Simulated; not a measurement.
Records of electronic-structure calculations.

```
! title: Mg3SiO (built on the sites of a database entry of Ca3SnO): phonons and vibrational spectra
! method: DFT PBE, scalar-relativistic, plane waves, norm-conserving pseudopotentials
! program: unnamed code
! settings of one run: cutoff 1240 eV, 8×8×8 k-mesh, 4×4×4 q-mesh, Methfessel-Paxton occupations, smearing width 0.2 eV
! cost: 6 runs, 13 min in all on 8 threads of AMD EPYC 9R14 (Zen 4), shared host (the runs of this entry)
! notes: The structure was built from a prototype and need not be the compound’s stable phase. The program’s warnings: vibrations at or below zero. With no gap, or one that is small against the smearing, the frequencies hang on the k mesh and the smearing, most of all near Kohn anomalies. The starting cell was built on a prototype and not taken from a measurement, so the phase need not exist. These are harmonic frequencies at zero temperature: anharmonic shifts, linewidths and thermal expansion are left out.
! space group after relaxation (within 0.01 Å): Pm-3m
! volume per atom: 15.0 Å³
! electronic character: no gap on this mesh
! highest optical mode at the zone centre (no LO-TO term): 422 cm⁻¹
! lowest optical zone-centre mode: 162 cm⁻¹
! lowest mode on the q mesh (acoustic modes at Γ apart): -58.9 cm⁻¹
! highest frequency on the path or at a solved wavevector: 471 cm⁻¹
! imaginary modes on the 4×4×4 q mesh: yes
CELL_PARAMETERS angstrom
4.22166 0.00000 0.00000
0.00000 4.22166 0.00000
0.00000 0.00000 4.22166
ATOMIC_POSITIONS crystal
Mg 0.00000 0.50000 0.50000
Mg 0.50000 0.00000 0.50000
Mg 0.50000 0.50000 0.00000
Si 0.00000 0.00000 0.00000
O 0.50000 0.50000 0.50000
```

[Logs are printed without paths, hosts, clocks, repeated set-up lines and the standing remarks that a program may print on its own settings, such as how far it seeks lower states.]

[Hosts, paths, dates, database ids (printed as entryN), source tags and the programs' standing remarks are cut or masked in the printed files.]
